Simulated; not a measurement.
# Au(111) with 4 layers of random Au-Ta, 2x2: scattering by chemical disorder

Aim: the residual resistivity of a random alloy, from Au(111) with 4 layers of random Au-Ta, 2x2 and longer regions.

Main program and level: unnamed code; plane-wave DFT, PBE, PAW files; ballistic transport by layer matching (Landauer), zero bias; PAW set soft_1.

## Step 1: Set-up

The cell holds 40 atoms: 36 Au and 4 Ta. Its edges and angles: a = 5.768 Å, b = 5.768 Å, c = 23.605 Å, α = 93.5°, β = 86.5°, γ = 120.0°. It derives from Au. Regions: lead, 24 atoms (24 Au); scattering region, 16 atoms (4 Ta and 12 Au). The structure is stacked along c, and the current runs across the ab planes.

## Step 2: With 4 alloy layers

In 4 layers a share of 0.25 of the sites is given to Ta at random. The layers about the cell's end stay perfect and serve as the lead. Disorder leaves little or no symmetry, which makes such runs dear. Energies from -0.05 to 0.05 eV in steps of 0.05 eV are too few for the program's thermal sum, so it prints no conductance; for a metal the transmission near the Fermi level serves, at a fraction of the cost.

File input.yaml:

```yaml
crystal:
  lattice:
    - [5.7675164607, 0.0, 0.0]
    - [-2.8837582304, 4.9948157718, 0.0]
    - [1.4418791152, -0.8324692953, 23.5457873532]
  atoms:
    - { symbol: Au, position: [0.9916666667, 0.0083333333, 0.05] }
    - { symbol: Au, position: [0.9916666667, 0.5083333333, 0.05] }
    - { symbol: Au, position: [0.4916666667, 0.0083333333, 0.05] }
    - { symbol: Au, position: [0.4916666667, 0.5083333333, 0.05] }
    - { symbol: Au, position: [0.1416666667, 0.3583333333, 0.15] }
    - { symbol: Au, position: [0.1416666667, 0.8583333333, 0.15] }
    - { symbol: Au, position: [0.6416666667, 0.3583333333, 0.15] }
    - { symbol: Au, position: [0.6416666667, 0.8583333333, 0.15] }
    - { symbol: Au, position: [0.2916666667, 0.2083333333, 0.25] }
    - { symbol: Au, position: [0.2916666667, 0.7083333333, 0.25] }
    - { symbol: Au, position: [0.7916666667, 0.2083333333, 0.25] }
    - { symbol: Au, position: [0.7916666667, 0.7083333333, 0.25] }
    - { symbol: Ta, position: [0.9416666667, 0.0583333333, 0.35] }
    - { symbol: Au, position: [0.9416666667, 0.5583333333, 0.35] }
    - { symbol: Au, position: [0.4416666667, 0.0583333333, 0.35] }
    - { symbol: Au, position: [0.4416666667, 0.5583333333, 0.35] }
    - { symbol: Au, position: [0.0916666667, 0.4083333333, 0.45] }
    - { symbol: Au, position: [0.0916666667, 0.9083333333, 0.45] }
    - { symbol: Ta, position: [0.5916666667, 0.4083333333, 0.45] }
    - { symbol: Au, position: [0.5916666667, 0.9083333333, 0.45] }
    - { symbol: Au, position: [0.2416666667, 0.2583333333, 0.55] }
    - { symbol: Au, position: [0.2416666667, 0.7583333333, 0.55] }
    - { symbol: Au, position: [0.7416666667, 0.2583333333, 0.55] }
    - { symbol: Au, position: [0.7416666667, 0.7583333333, 0.55] }
    - { symbol: Ta, position: [0.8916666667, 0.1083333333, 0.65] }
    - { symbol: Au, position: [0.8916666667, 0.6083333333, 0.65] }
    - { symbol: Au, position: [0.3916666667, 0.1083333333, 0.65] }
    - { symbol: Ta, position: [0.3916666667, 0.6083333333, 0.65] }
    - { symbol: Au, position: [0.0416666667, 0.4583333333, 0.75] }
    - { symbol: Au, position: [0.0416666667, 0.9583333333, 0.75] }
    - { symbol: Au, position: [0.5416666667, 0.4583333333, 0.75] }
    - { symbol: Au, position: [0.5416666667, 0.9583333333, 0.75] }
    - { symbol: Au, position: [0.1916666667, 0.3083333333, 0.85] }
    - { symbol: Au, position: [0.1916666667, 0.8083333333, 0.85] }
    - { symbol: Au, position: [0.6916666667, 0.3083333333, 0.85] }
    - { symbol: Au, position: [0.6916666667, 0.8083333333, 0.85] }
    - { symbol: Au, position: [0.8416666667, 0.1583333333, 0.95] }
    - { symbol: Au, position: [0.8416666667, 0.6583333333, 0.95] }
    - { symbol: Au, position: [0.3416666667, 0.1583333333, 0.95] }
    - { symbol: Au, position: [0.3416666667, 0.6583333333, 0.95] }
kpoints:
  mp_grid: { grid: [5, 5, 1] }
hamiltonian:
  xc: pbe
  pseudopotentials: { kind: paw, paw: { folder: soft_1 } }
scf:
  occupations: { method: fermi_dirac, width: 0.1 }
output:
  transmission:
    leads: [[0, 4]]
    kmesh: [10, 10]
    e_range: [-0.05, 0.05]
    de: 0.05
  write_potential: true
  write_density: true
  volumetric_format: npy
```

Started as:

```bash
$ dft run input.yaml --threads 4 --pin off --max-ram 15360MiB --backend cpu --events-out ev --progress --plain --runs-dir out
```

Numbers of over 12 decimals in the logs are rounded to 6 here.

Output:

```text
Engine: dft, aarch64-unknown-linux-gnu
Pseudopotentials: kind: paw
Pseudopotential: Au, paw, valence charge 19, recommended cutoff 420 eV (normal), soft_1/Au.paw
Pseudopotential: Ta, paw, valence charge 13, recommended cutoff 420 eV (normal), soft_1/Ta.paw
Functional definition: PBE
  parameter kappa = 0.804
  parameter beta = 0.066725
  exchange = pbe_x(kappa = kappa, mu = beta*pi^2/3)
  correlation = pbe_c(beta = beta)
Crystal: 40 atoms, lattice volume = 678.300 Å³
Basis set: ecut = 420 eV, 13321 PW (Γ)
Bands: 442, of which v1, the nominal top of the filled ones, is band 368 counted from 1 (367 counted from 0)
Symmetry: 2 space group operations
Space group: Cm (ITA 8), of the structure as read, at distance tolerance 8.8e-5 Å
k-points: 9 of 25 (time reversal used)
Non-local potential: Au, projectors of the file, l = 0: 3, l = 1: 2, l = 2: 2, l = 3: 1
Non-local potential: Ta, projectors of the file, l = 0: 3, l = 1: 2, l = 2: 2, l = 3: 1
PAW form: soft (Blöchl's): semilocal exchange-correlation on the pseudo side does not see the compensation charge
PAW one-centre angular grid: Au, 590 points (default); XC on 64 Gauss nodes
PAW one-centre angular grid: Ta, 590 points (default); XC on 64 Gauss nodes
Initial density: superposition of atomic densities (chi_scale 0.1, normalization cell, long waves of neutral atoms (reshape's long-wave potential 8.91 eV rms, cloud 3.06 Å wide))
Initial wavefunctions: pseudopotential atomic-orbital guess
Functional: x = pbe(κ = 0.804, μ = 0.219515), c = pbe(β = 0.066725)
SCF iter   1: F=—  HF=-513254.841591 eV  |F-HF|=—  |Δ(HF+E_count)|=         —  Δρ=1.92e-1  dr2=2.00e3  ethr=3.10e-3  ⟨swp⟩=4.1  Hψ=11734  notcnv=0  defer=162
preconditioner: auto → Kerker (q_TF=auto, 2.766 Å⁻¹)  [metal: Δε(μ)=0.009 eV  Ē_g=8.589 eV  σ=0.100 eV  W_gap=0.02  n_scr=254 (ndim 8)  ℏωp=29.1 eV  f_vac=0.000  D(μ)=50.96/eV (n_scr^D=580)]
SCF iter   2: F=—  HF=-513196.248676 eV  |F-HF|=—  |Δ(HF+E_count)|=    5.86e1  Δρ=8.86e-2  dr2=5.28e2  ethr=3.10e-3  ⟨swp⟩=3.0  Hψ=6935  notcnv=0  defer=401
SCF iter   3: F=—  HF=-513175.803755 eV  |F-HF|=—  |Δ(HF+E_count)|=    2.04e1  Δρ=2.65e-2  dr2=1.08e2  ethr=3.10e-3  ⟨swp⟩=2.4  Hψ=6562  notcnv=0  defer=408
SCF iter   4: F=—  HF=-513173.776833 eV  |F-HF|=—  |Δ(HF+E_count)|=    2.03e0  Δρ=9.25e-3  dr2=1.22e1  ethr=3.10e-3  ⟨swp⟩=2.4  Hψ=4619  notcnv=0  defer=396
SCF iter   5: F=—  HF=-513173.457619 eV  |F-HF|=—  |Δ(HF+E_count)|=   3.19e-1  Δρ=4.05e-3  dr2=3.23e0  ethr=1.66e-3  ⟨swp⟩=1.0  Hψ=3684  notcnv=0  defer=396
SCF iter   6: F=—  HF=-513173.369308 eV  |F-HF|=—  |Δ(HF+E_count)|=   8.83e-2  Δρ=1.31e-3  dr2=2.64e-1  ethr=4.39e-4  ⟨swp⟩=1.4  Hψ=3582  notcnv=0  defer=396
SCF iter   7: F=—  HF=-513173.359239 eV  |F-HF|=—  |Δ(HF+E_count)|=   1.01e-2  Δρ=4.66e-4  dr2=2.59e-2  ethr=3.59e-5  ⟨swp⟩=1.3  Hψ=4033  notcnv=0  defer=393
SCF iter   8: F=—  HF=-513173.358329 eV  |F-HF|=—  |Δ(HF+E_count)|=   9.10e-4  Δρ=1.84e-4  dr2=4.65e-3  ethr=3.52e-6  ⟨swp⟩=1.4  Hψ=3816  notcnv=0  defer=387
SCF iter   9: F=—  HF=-513173.358204 eV  |F-HF|=—  |Δ(HF+E_count)|=   1.25e-4  Δρ=8.18e-5  dr2=9.50e-4  ethr=6.32e-7  ⟨swp⟩=1.0  Hψ=3584  notcnv=0  defer=387
SCF iter  10: F=—  HF=-513173.358109 eV  |F-HF|=—  |Δ(HF+E_count)|=   9.52e-5  Δρ=2.15e-5  dr2=1.97e-5  ethr=1.29e-7  ⟨swp⟩=1.0  Hψ=3584  notcnv=0  defer=387
SCF iter  11: F=—  HF=-513173.358407 eV  |F-HF|=—  |Δ(HF+E_count)|=   2.98e-4  Δρ=8.08e-6  dr2=4.36e-6  ethr=2.67e-9  ⟨swp⟩=1.3  Hψ=3861  notcnv=0  defer=391
SCF iter  12: F=—  HF=-513173.358406 eV  |F-HF|=—  |Δ(HF+E_count)|=   2.53e-7  Δρ=2.40e-6  dr2=7.16e-7  ethr=5.93e-10  ⟨swp⟩=1.1  Hψ=3591  notcnv=0  defer=391
SCF iter  13: F=-513173.358406 eV  HF=-513173.358406 eV  |F-HF|=7.68e-8  |Δ(HF+E_count)|=   3.68e-8  Δρ=8.58e-7  dr2=7.97e-8  ethr=1.36e-11  ⟨swp⟩=9.4  Hψ=15967  notcnv=0
SCF 1 converged in 13 iterations: F = -513173.358406 eV  dr2 = 7.97e-8
  greatest PAW one-centre occupation: 1.000 electrons in one spin orbital (limit 2), on the Au atom at site 26 (counted from 0), in its partial waves of l = 0
transmission: 108 of 1023 steps passed
transmission: 207 of 1023 steps passed
[...]
transmission: 1023 of 1023 steps passed
SCF converged after 13 iterations
Free energy (F): -513173.358406 eV
Harris-Foulkes:  -513173.358406 eV  (|F-HF|=7.68e-8)
Internal energy: -513172.546971 eV  (E = F + TS)
E sigma→0 (E₀):  -513172.952689 eV
Entropy (-TS):   -0.811435 eV (-20.286 meV/atom)
Fermi energy:    20.920265 eV
--- Per-component energies (eV) ---
  E_band       = -7807.097941
  E_kinetic    = 22383.932057
  E_local      = -66111.552189  (includes V_loc(G=0)·N_el)
  E_nonlocal   = 3465.199691
  E_hartree    = 28737.978690
  E_xc         = -9051.061198
  E_vxc        = -10369.366513  (∫ρ·V_xc dr)
  E_paw        = -383542.072112  (= ΣΔE_a)
  E_vpaw       = -14651.341600  (= ΣTr[D̂ρ^β])
  E_aug_tail   = 0.061480  (compensation charges beyond the density's cutoff)
  E_ewald      = -109055.033391
  E_smearing   = -0.811435  (= −TS)
  E_closure    = -0.000000  (closes the sum)
  Σ components = -513173.358406   (vs F -513173.358406, Δ=0.00e0)
--- Band table (eV; the first three rows and the last of 9) ---
  k-point 0: bands = [... 364 lower, 20.8946, 20.9254, 21.0566, 21.1459, 21.2584, 21.3135, 21.5458, 21.6478, ... 70 higher]
  k-point 1: bands = [... 364 lower, 20.7094, 20.8154, 20.8606, 20.9074, 20.9760, 21.0405, 21.1843, 21.2272, ... 70 higher]
  k-point 2: bands = [... 364 lower, 20.6645, 20.7288, 20.7494, 20.8252, 20.8888, 20.9285, 21.0103, 21.1371, ... 70 higher]
  k-point 8: bands = [... 364 lower, 20.6208, 20.6350, 20.6787, 20.7635, 20.8143, 20.8835, 20.9004, 21.0170, ... 70 higher]
--- Transmission ---
  basis      : 253 plane waves across, 33 finite elements along
  points     : 31, standing for a mesh of 10 x 10
  energies   : 3 from -0.050000 to 0.050000 eV about the Fermi level, 0.050000 eV apart; the leads are filled to 0.000000 eV, and channels, transmission and decay are at 0.000000 eV
  crystal 0  : Au4, at the sites [0, 4], period 2.3546 Å, over 14.13 Å; its Hamiltonian steps by up to 40.2 meV: too much for a lead, lay more layers or, if its atoms are ordered, name the step of that order
    offset         : up to 0.0000 Å between an atom of the period and one for which it stands
    channels       : 3.170000e0 a spin
    conductance    : none, the energies end too early or step too widely for 300 K: set another output.transmission.e_range or a lower de, or, where they end at an eighth of basis.ecutwfc, a higher one
  junction   : crystal 0 to crystal 0, 0.70 to 21.89 Å
    transmission   : 8.313867e-1 a spin
    conductance    : none, the energies end too early or step too widely for 300 K: set another output.transmission.e_range or a lower de, or, where they end at an eighth of basis.ecutwfc, a higher one
```

The job ended after 7.7 min (4 threads of Arm Neoverse V1, shared host; peak memory 5.9 GiB; 27 min of CPU time).

In the SCF lines HF is the Harris–Foulkes energy and dr2 the Hartree energy of the density residual, in eV; the loop may stop once dr2 is under the threshold and the program's other checks hold. Hψ counts applications of the Hamiltonian.

Numbers from this step:

- free energy: -513173.3584 eV
- energy at zero smearing: -513172.9527 eV
- Fermi energy: 20.92 eV
- cell area: 28.81 Å²
- transmission per spin nearest the Fermi level: 0.8314
- open channels per spin nearest the Fermi level: 3.17
- step of the lead's potential: 40.2 meV

Per spin. Transmission, zone mean against energy, zero at the Fermi level:

```tsv
energy (eV)	transmission, zone mean
-0.0500	0.937
0.0000	0.831
0.0500	0.743
```

Per spin. Table of open channels, zone mean, lead by energy, zero at the Fermi level:

```tsv
energy (eV)	open channels, zone mean, lead
-0.0500	3.21
0.0000	3.17
0.0500	3.21
```

Transmission over k1 and k2. At 0.0000 eV from the Fermi level.

Values, 10 rows by 10 columns:
```
0.68 1.38 0.71 0.83 0.56 1.36 0.51 0.55 0.21 0.61
1.24 0.71 1.01 0.83 1.12 0.97 0.77 0.67 0.29 0.21
0.87 0.83 0.83 1.26 1.05 1.46 0.60 0.52 0.67 0.55
0.18 0.56 1.12 1.05 0.56 1.22 0.67 0.60 0.77 0.51
1.33 1.36 0.97 1.46 1.22 0.90 1.22 1.46 0.97 1.36
0.18 0.51 0.77 0.60 0.67 1.22 0.56 1.05 1.12 0.56
0.87 0.55 0.67 0.52 0.60 1.46 1.05 1.26 0.83 0.83
1.24 0.21 0.29 0.67 0.77 0.97 1.12 0.83 1.01 0.71
0.68 0.61 0.21 0.55 0.51 1.36 0.56 0.83 0.71 1.38
1.37 0.68 1.24 0.87 0.18 1.33 0.18 0.87 1.24 0.68
```
Columns: k1 (b1) from -0.5 to 0.4; rows upwards: k2 (b2) from -0.5 to 0.4.

Open channels over k1 and k2. At 0.0000 eV from the Fermi level.

Values, 10 rows by 10 columns:
```
3.00 4.00 3.00 3.00 3.00 4.00 3.00 3.00 2.00 3.00
3.00 3.00 4.00 3.00 3.00 4.00 3.00 3.00 3.00 2.00
3.00 3.00 3.00 4.00 3.00 4.00 3.00 3.00 3.00 3.00
3.00 3.00 3.00 3.00 3.00 3.00 3.00 3.00 3.00 3.00
4.00 4.00 4.00 4.00 3.00 3.00 3.00 4.00 4.00 4.00
3.00 3.00 3.00 3.00 3.00 3.00 3.00 3.00 3.00 3.00
3.00 3.00 3.00 3.00 3.00 4.00 3.00 4.00 3.00 3.00
3.00 2.00 3.00 3.00 3.00 4.00 3.00 3.00 4.00 3.00
3.00 3.00 2.00 3.00 3.00 4.00 3.00 3.00 3.00 4.00
4.00 3.00 3.00 3.00 3.00 4.00 3.00 3.00 3.00 3.00
```
Columns: k1 (b1) from -0.5 to 0.4; rows upwards: k2 (b2) from -0.5 to 0.4.

Over the solved energies the transmission per spin lies between 0.743 and 0.937, out of 3.20 channels of the lead on average (up to 3.21). The log calls the step of a lead's potential too much.

## Step 3: With 8 alloy layers

In 8 layers a share of 0.25 of the sites is given to Ta at random. A fresh draw is used; the growth of the resistance with length is what counts.

System of this step: Au(111) with 8 layers of random Au-Ta, 2x2. The cell holds 56 atoms: 48 Au and 8 Ta. Its edges and angles: a = 5.768 Å, b = 5.768 Å, c = 33.006 Å, α = 87.5°, β = 92.5°, γ = 120.0°. It derives from Au. Regions: lead, 24 atoms (24 Au); scattering region, 32 atoms (24 Au and 8 Ta). The structure is stacked along c, and the current runs across the ab planes.

File input.yaml:

```yaml
crystal:
  lattice:
    - [5.7675164607, 0.0, 0.0]
    - [-2.8837582304, 4.9948157718, 0.0]
    - [-1.4418791152, 0.8324692953, 32.9641022945]
  atoms:
    - { symbol: Au, position: [0.005952381, 0.994047619, 0.0357142857] }
    - { symbol: Au, position: [0.005952381, 0.494047619, 0.0357142857] }
    - { symbol: Au, position: [0.505952381, 0.994047619, 0.0357142857] }
    - { symbol: Au, position: [0.505952381, 0.494047619, 0.0357142857] }
    - { symbol: Au, position: [0.1845238095, 0.3154761905, 0.1071428571] }
    - { symbol: Au, position: [0.1845238095, 0.8154761905, 0.1071428571] }
    - { symbol: Au, position: [0.6845238095, 0.3154761905, 0.1071428571] }
    - { symbol: Au, position: [0.6845238095, 0.8154761905, 0.1071428571] }
    - { symbol: Au, position: [0.3630952381, 0.1369047619, 0.1785714286] }
    - { symbol: Au, position: [0.3630952381, 0.6369047619, 0.1785714286] }
    - { symbol: Au, position: [0.8630952381, 0.1369047619, 0.1785714286] }
    - { symbol: Au, position: [0.8630952381, 0.6369047619, 0.1785714286] }
    - { symbol: Au, position: [0.0416666667, 0.9583333333, 0.25] }
    - { symbol: Au, position: [0.0416666667, 0.4583333333, 0.25] }
    - { symbol: Au, position: [0.5416666667, 0.9583333333, 0.25] }
    - { symbol: Au, position: [0.5416666667, 0.4583333333, 0.25] }
    - { symbol: Au, position: [0.2202380952, 0.2797619048, 0.3214285714] }
    - { symbol: Au, position: [0.2202380952, 0.7797619048, 0.3214285714] }
    - { symbol: Au, position: [0.7202380952, 0.2797619048, 0.3214285714] }
    - { symbol: Au, position: [0.7202380952, 0.7797619048, 0.3214285714] }
    - { symbol: Au, position: [0.3988095238, 0.1011904762, 0.3928571429] }
    - { symbol: Ta, position: [0.3988095238, 0.6011904762, 0.3928571429] }
    - { symbol: Au, position: [0.8988095238, 0.1011904762, 0.3928571429] }
    - { symbol: Au, position: [0.8988095238, 0.6011904762, 0.3928571429] }
    - { symbol: Ta, position: [0.0773809524, 0.9226190476, 0.4642857143] }
    - { symbol: Au, position: [0.0773809524, 0.4226190476, 0.4642857143] }
    - { symbol: Au, position: [0.5773809524, 0.9226190476, 0.4642857143] }
    - { symbol: Ta, position: [0.5773809524, 0.4226190476, 0.4642857143] }
    - { symbol: Ta, position: [0.255952381, 0.244047619, 0.5357142857] }
    - { symbol: Au, position: [0.255952381, 0.744047619, 0.5357142857] }
    - { symbol: Au, position: [0.755952381, 0.244047619, 0.5357142857] }
    - { symbol: Au, position: [0.755952381, 0.744047619, 0.5357142857] }
    - { symbol: Au, position: [0.4345238095, 0.0654761905, 0.6071428571] }
    - { symbol: Au, position: [0.4345238095, 0.5654761905, 0.6071428571] }
    - { symbol: Au, position: [0.9345238095, 0.0654761905, 0.6071428571] }
    - { symbol: Au, position: [0.9345238095, 0.5654761905, 0.6071428571] }
    - { symbol: Au, position: [0.1130952381, 0.8869047619, 0.6785714286] }
    - { symbol: Ta, position: [0.1130952381, 0.3869047619, 0.6785714286] }
    - { symbol: Au, position: [0.6130952381, 0.8869047619, 0.6785714286] }
    - { symbol: Au, position: [0.6130952381, 0.3869047619, 0.6785714286] }
    - { symbol: Ta, position: [0.2916666667, 0.2083333333, 0.75] }
    - { symbol: Au, position: [0.2916666667, 0.7083333333, 0.75] }
    - { symbol: Ta, position: [0.7916666667, 0.2083333333, 0.75] }
    - { symbol: Ta, position: [0.7916666667, 0.7083333333, 0.75] }
    - { symbol: Au, position: [0.4702380952, 0.0297619048, 0.8214285714] }
    - { symbol: Au, position: [0.4702380952, 0.5297619048, 0.8214285714] }
    - { symbol: Au, position: [0.9702380952, 0.0297619048, 0.8214285714] }
    - { symbol: Au, position: [0.9702380952, 0.5297619048, 0.8214285714] }
    - { symbol: Au, position: [0.1488095238, 0.8511904762, 0.8928571429] }
    - { symbol: Au, position: [0.1488095238, 0.3511904762, 0.8928571429] }
    - { symbol: Au, position: [0.6488095238, 0.8511904762, 0.8928571429] }
    - { symbol: Au, position: [0.6488095238, 0.3511904762, 0.8928571429] }
    - { symbol: Au, position: [0.3273809524, 0.1726190476, 0.9642857143] }
    - { symbol: Au, position: [0.3273809524, 0.6726190476, 0.9642857143] }
    - { symbol: Au, position: [0.8273809524, 0.1726190476, 0.9642857143] }
    - { symbol: Au, position: [0.8273809524, 0.6726190476, 0.9642857143] }
kpoints:
  mp_grid: { grid: [5, 5, 1] }
hamiltonian:
  xc: pbe
  pseudopotentials: { kind: paw, paw: { folder: soft_1 } }
scf:
  occupations: { method: fermi_dirac, width: 0.1 }
output:
  transmission:
    leads: [[0, 4]]
    kmesh: [10, 10]
    e_range: [-0.05, 0.05]
    de: 0.05
  write_potential: true
  write_density: true
  volumetric_format: npy
```

Output:

```text
[...]
Crystal: 56 atoms, lattice volume = 949.619 Å³
Basis set: ecut = 420 eV, 18659 PW (Γ)
Bands: 610, of which v1, the nominal top of the filled ones, is band 508 counted from 1 (507 counted from 0)
Symmetry: 1 space group operations
[...]
k-points: 13 of 25 (time reversal used)
[...]
SCF iter   1: F=—  HF=-710929.898735 eV  |F-HF|=—  |Δ(HF+E_count)|=         —  Δρ=2.58e-1  dr2=5.93e3  ethr=3.10e-3  ⟨swp⟩=4.5  Hψ=23571  notcnv=0  defer=486
[...]
the mixing steps aren't corrected for partly filled atomic shells, since the memory limit or a GPU had no room for it. The iterations and, of several solutions, the one reached can differ
SCF iter   2: F=—  HF=-710741.812130 eV  |F-HF|=—  |Δ(HF+E_count)|=    1.88e2  Δρ=7.27e-2  dr2=2.99e2  ethr=3.10e-3  ⟨swp⟩=3.8  Hψ=18189  notcnv=0  defer=743
[...]
SCF iter  16: F=-710721.243628 eV  HF=-710721.243628 eV  |F-HF|=1.85e-8  |Δ(HF+E_count)|=   2.46e-8  Δρ=8.17e-7  dr2=2.27e-8  ethr=9.84e-12  ⟨swp⟩=9.1  Hψ=31144  notcnv=0
SCF 1 converged in 16 iterations: F = -710721.243628 eV  dr2 = 2.27e-8
[...]
transmission: 250 of 2496 steps passed
transmission: 502 of 2496 steps passed
[...]
transmission: 2496 of 2496 steps passed
SCF converged after 16 iterations
Free energy (F): -710721.243628 eV
[...]
Internal energy: -710720.197027 eV  (E = F + TS)
E sigma→0 (E₀):  -710720.720328 eV
Entropy (-TS):   -1.046601 eV (-18.689 meV/atom)
Fermi energy:    20.869182 eV
[...]
--- Band table (eV; the first three rows and the last of 13) ---
  k-point 0: bands = [... 504 lower, 20.8660, 20.9422, 20.9826, 21.0365, 21.0610, 21.3194, 21.3622, 21.4109, ... 98 higher]
  k-point 1: bands = [... 504 lower, 20.7089, 20.7453, 20.7861, 20.8594, 20.8742, 20.9373, 20.9590, 21.0124, ... 98 higher]
  k-point 2: bands = [... 504 lower, 20.6624, 20.7036, 20.7163, 20.7627, 20.8152, 20.8905, 20.9714, 21.0240, ... 98 higher]
  k-point 12: bands = [... 504 lower, 20.6135, 20.6842, 20.7484, 20.8365, 20.9198, 20.9671, 21.0560, 21.1470, ... 98 higher]
--- Transmission ---
  basis      : 253 plane waves across, 48 finite elements along
  points     : 52, standing for a mesh of 10 x 10
[...]
channels       : 3.210000e0 a spin
[...]
junction   : crystal 0 to crystal 0, 3.05 to 33.66 Å
    transmission   : 7.053001e-1 a spin
[...]
```

It took 23 min on 4 threads; peak memory 11 GiB.

Numbers from this step:

```yaml
free_energy: -710721.2436 eV
energy_at_zero_smearing: -710720.7203 eV
fermi_energy: 20.87 eV
transmission_per_spin_nearest_the_fermi_level: 0.7053
open_channels_per_spin_nearest_the_fermi_level: 3.21
step_of_the_lead_s_potential: 8.9 meV
```

Per spin. Table of transmission, zone mean by energy, zero at the Fermi level:

```tsv
energy (eV)	transmission, zone mean
-0.0500	0.695
0.0000	0.705
0.0500	0.749
```

Over the solved energies the transmission per spin lies between 0.695 and 0.749, out of 3.21 channels of the lead on average (up to 3.21).

(Part 1 of 2 ends here.)

[Logs are printed without paths, hosts, clocks, repeated set-up lines and the standing remarks that a program may print on its own settings, such as how far it seeks lower states.]

[Hosts, paths, dates, database ids (printed as entryN), source tags and the programs' standing remarks are cut or masked in the printed files.]
